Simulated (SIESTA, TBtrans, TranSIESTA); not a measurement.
# Green-function transport: Zr chain with one bond drawn out by 0.5 Å, part 2 of 4

How does Zr chain with one bond drawn out by 0.5 Å carry current as the voltage rises? The current runs along the third cell vector; the first and last atoms are layers of the leads.

SIESTA 5.4.2, TranSIESTA 5.4.2 and TBtrans 5.4.2; LDA, numerical atomic orbitals (DZP), PseudoDojo norm-conserving files converted to PSML; Green functions with half-infinite leads (the session's first sound run).

So far. Step 2 (One principal layer of the lead): SIESTA lists orbital radii in bohr. The longest on the lead's atoms, 7.83 bohr, is 4.14 Å, so two such orbitals overlap up to 8.28 Å; the nearest atoms of layers two apart are 10.40 Å apart. The projectors of the pseudopotentials let the Hamiltonian reach a little farther than the overlap. Step 3 (Self-consistent junction, 0 V): The open region is not held to a fixed charge; it ends 0.014 electron under neutrality, which is small.

## 4. Transmission at zero bias

This step: LDA, numerical atomic orbitals (DZP), PseudoDojo norm-conserving files converted to PSML; open system by non-equilibrium Green functions (TBtrans 5.4.2).

T(E) comes from the Green function of the saved Hamiltonian with both leads attached, energy by energy.

The input, TBT.fdf:

```
TS.Voltage 0 eV
%block TBT.k
  1 0 0 0.0
  0 1 0 0.0
  0 0 1 0.0
%endblock TBT.k
%block TBT.Contour.line
  from -2.0125 eV to 2.0125 eV
  delta 0.025 eV
  method mid-rule
%endblock TBT.Contour.line
TBT.T.Bulk true
TBT.DOS.Gf true
TBT.T.Eig 3
TBT.Elecs.Eta 0.0001 eV
TBT.DOS.A true
TBT.Current.Orb true
%include DEV.fdf
```

On the command line:

```
> OMP_NUM_THREADS=1 mpirun -n 2 tbtrans TBT.fdf > main.tbt0.out
```

What it wrote:

```text
[set-up: chosen lines alone; mixer, timer, moment and ruler lines and repeats of a warning are left out throughout]
                           *  WELCOME TO TBtrans  *
reinit: Reading from file TBT.fdf
reinit: System Label: DEV
tbt: Number of transport k-points = 1
tbt: Electronic temperature (reference)             =  300.0000 K
tbt: No applied bias
tbt:           >> Electrodes <<
tbt: >> Left
tbt:   Chemical shift                               =    0.000000 eV
tbt:   Electronic temperature                       =  300.000000 K
tbt:   Electrode self-energy imaginary Eta          =  0.1000E-03 eV
tbt: >> Right
tbt:   Chemical shift                               =    0.000000 eV
tbt:   Electronic temperature                       =  300.000000 K
tbt:   Electrode self-energy imaginary Eta          =  0.1000E-03 eV
ts:              >> TBtrans contour <<
 Left principal cell is perfect!
 Right principal cell is perfect!
Region (4): [A]-device
  [ 4 -- 7 ]
  [ 1 -- 3 ]
  [ 4 -- 5 ]
  [ 8 -- 10 ]
  [ 6 -- 7 ]
Region (3): [TRI] device region
tbt: [memory] sum of electrode and sparse: 800.125 kB
tbt: Estimated file size of DEV.TBT.nc: 3.119 MB
[...]
Currents (ensure entire Fermi function window):
Left -> Right, V [V] / I [A]:  0.00000     V /  0.00000     A
Left -> Right, V [V] / P [W]:  0.00000     V /  0.00000     W
```

Wall time 2.6 s (2 MPI ranks of Arm Neoverse V1, shared host); peak memory 0.18 GiB.

Numbers from this step:

| Item | Value |
| --- | --- |
| transmission at the Fermi level | 4.117 |
| open channels of the lead | 5.987 |
| conductance | 3.880 G₀ |
| thermopower | -26.03 μV/K |

One spin. Transmission against energy, zero at the Fermi level:

energy (eV), transmission and a bar from the least value:
```
   -2.000       1.00 
   -1.900       1.00 
   -1.800       1.00 
   -1.700       1.00 
   -1.600       1.00 
   -1.500       1.07 #
   -1.400       1.24 ##
   -1.300       1.41 ###
   -1.200       1.57 #####
   -1.100       1.76 ######
   -1.000       2.02 ########
   -0.900       2.25 ##########
   -0.800       2.43 ###########
   -0.700       2.58 #############
   -0.600       2.69 #############
   -0.500       2.77 ##############
   -0.400       2.83 ###############
   -0.300       2.88 ###############
   -0.200       2.91 ###############
   -0.100       2.93 ###############
    0.000       4.12 #########################
    0.100       4.76 ##############################
    0.200       4.67 #############################
    0.300       4.50 ############################
    0.400       4.29 ##########################
    0.500       4.07 #########################
    0.600       3.87 #######################
    0.700       3.70 ######################
    0.800       3.56 ####################
    0.900       3.45 ####################
    1.000       3.35 ###################
    1.100       3.28 ##################
    1.200       3.19 ##################
    1.300       1.71 ######
    1.400       1.65 #####
    1.500       1.59 #####
    1.600       1.52 ####
    1.700       1.43 ###
    1.800       1.39 ###
    1.900       1.35 ###
    2.000       1.30 ##
```

Mulliken DOS an atom, one spin over height of the atomic layer and energy from the Fermi level.

Values in states/eV, 22 rows by 4 columns, each cell a mean:
```
0.46 0.27 0.27 0.46
0.78 0.35 0.35 0.78
2.31 0.72 0.72 2.31
2.15 0.98 0.98 2.15
2.48 2.46 2.46 2.48
1.61 1.82 1.82 1.61
1.10 1.87 1.87 1.10
0.83 2.06 2.06 0.83
0.97 2.31 2.31 0.97
1.55 2.60 2.60 1.55
2.89 3.58 3.58 2.89
0.53 0.98 0.98 0.53
0.61 1.05 1.05 0.61
0.75 1.11 1.11 0.75
0.96 1.18 1.18 0.96
1.24 1.22 1.22 1.24
1.43 1.15 1.15 1.43
1.17 0.87 0.87 1.17
1.11 0.71 0.71 1.11
0.40 0.31 0.31 0.40
0.16 0.21 0.21 0.16
0.17 0.22 0.22 0.17
```
Columns: height of the atomic layer (Å) from 9.1 to 17.4 (not evenly spaced); rows upwards: energy from the Fermi level (eV) from -2 to 2.

One spin. Open channels of the lead against energy, zero at the Fermi level:

energy (eV), open channels of the lead and a bar from the least value:
```
   -2.000       1.00 
   -1.900       1.00 
   -1.800       1.00 
   -1.700       1.00 
   -1.600       1.00 
   -1.500       3.00 ############
   -1.400       3.00 ############
   -1.300       3.00 ############
   -1.200       3.00 ############
   -1.100       4.00 ##################
   -1.000       4.00 ##################
   -0.900       4.00 ##################
   -0.800       4.00 ##################
   -0.700       4.00 ##################
   -0.600       4.00 ##################
   -0.500       4.00 ##################
   -0.400       4.00 ##################
   -0.300       4.00 ##################
   -0.200       4.00 ##################
   -0.100       4.00 ##################
    0.000       5.99 ##############################
    0.100       6.00 ##############################
    0.200       6.00 ##############################
    0.300       6.00 ##############################
    0.400       6.00 ##############################
    0.500       6.00 ##############################
    0.600       6.00 ##############################
    0.700       6.00 ##############################
    0.800       6.00 ##############################
    0.900       6.00 ##############################
    1.000       6.00 ##############################
    1.100       6.00 ##############################
    1.200       6.00 ##############################
    1.300       4.00 ##################
    1.400       4.00 ##################
    1.500       4.00 ##################
    1.600       4.00 ##################
    1.700       3.99 ##################
    1.800       2.00 ######
    1.900       2.00 ######
    2.000       2.00 ######
```

The density of states, device has structure finer than the step of the table below, so its rows give means over 0.1 eV, whole bins alone (the curve runs from -2 to 2 eV). Peaks (eV: height): 0.00: 24.2, 1.27: 14.2.

One spin; device region. The density of states, device by energy, zero at the Fermi level; means over each step:

energy (eV), density of states, device (states/eV) and a bar:
```
     -1.9        0.8 
     -1.8        0.8 
     -1.7        0.7 
     -1.6        0.8 
     -1.5        2.5 ####
     -1.4        3.6 #######
     -1.3        3.9 ########
     -1.2        3.9 ########
     -1.1        4.7 ##########
     -1.0        5.2 ###########
     -0.9        5.1 ##########
     -0.8        4.8 ##########
     -0.7        4.5 #########
     -0.6        4.1 ########
     -0.5        3.8 #######
     -0.4        3.6 #######
     -0.3        3.4 ######
     -0.2        3.2 ######
     -0.1        3.0 #####
      0.0       13.3 ##############################
      0.1       11.8 ###########################
      0.2        9.3 #####################
      0.3        8.0 #################
      0.4        7.0 ###############
      0.5        6.3 #############
      0.6        5.8 ############
      0.7        5.7 ############
      0.8        5.8 ############
      0.9        6.2 #############
      1.0        6.8 ##############
      1.1        7.6 ################
      1.2        9.5 #####################
      1.3        9.3 ####################
      1.4        6.0 #############
      1.5        6.2 #############
      1.6        5.9 ############
      1.7        3.4 ######
      1.8        1.4 ##
      1.9        1.5 ##
```

Eigenchannel transmission against energy, zero at the Fermi level:

```tsv
energy (eV)	channel 1	channel 2	channel 3
-2.000	0.998	2.2e-11	1.5e-12
-1.900	0.997	2.3e-11	5.1e-12
-1.800	0.996	2.5e-11	2.1e-11
-1.700	0.995	1.3e-10	1.3e-10
-1.600	0.995	2.7e-9	2.7e-9
-1.500	0.995	0.0392	0.0392
-1.400	0.996	0.122	0.122
-1.300	0.996	0.206	0.206
-1.200	0.997	0.286	0.286
-1.100	0.996	0.360	0.360
-1.000	0.996	0.425	0.425
-0.900	0.996	0.481	0.481
-0.800	0.997	0.528	0.528
-0.700	0.997	0.566	0.566
-0.600	0.997	0.598	0.598
-0.500	0.996	0.624	0.624
-0.400	0.996	0.644	0.644
-0.300	0.996	0.661	0.661
-0.200	0.996	0.673	0.673
-0.100	0.995	0.683	0.683
0.000	0.995	0.691	0.691
0.100	0.994	0.903	0.903
0.200	0.993	0.858	0.858
0.300	0.992	0.773	0.773
0.400	0.991	0.706	0.706
0.500	0.990	0.708	0.708
0.600	0.989	0.709	0.709
0.700	0.988	0.710	0.710
0.800	0.987	0.712	0.712
0.900	0.986	0.714	0.714
1.000	0.984	0.716	0.716
1.100	0.983	0.718	0.718
1.200	0.982	0.710	0.710
1.300	0.981	0.487	0.121
1.400	0.980	0.478	0.0967
1.500	0.979	0.466	0.0729
1.600	0.979	0.452	0.0458
1.700	0.979	0.433	0.00952
1.800	0.980	0.408	3.3e-10
1.900	0.982	0.372	2.2e-11
2.000	0.985	0.317	1.6e-11
```

The conductance is 3.88 G0. By hand: With G0 = 2e²/h = 77.48 µS, G = 3.88 × 77.48 µS = 301 µS, a resistance of 3.33 kΩ.

(Continued in part 3 of 4.)

[Logs are printed without paths, hosts, clocks, repeated set-up lines and the standing remarks that a program may print on its own settings, such as how far it seeks lower states.]

[Hosts, paths, dates, database ids (printed as entryN), source tags and the programs' standing remarks are cut or masked in the printed files.]

[The hand estimate by Mott's formula is printed only where it lies within 25 % of the full integral.]
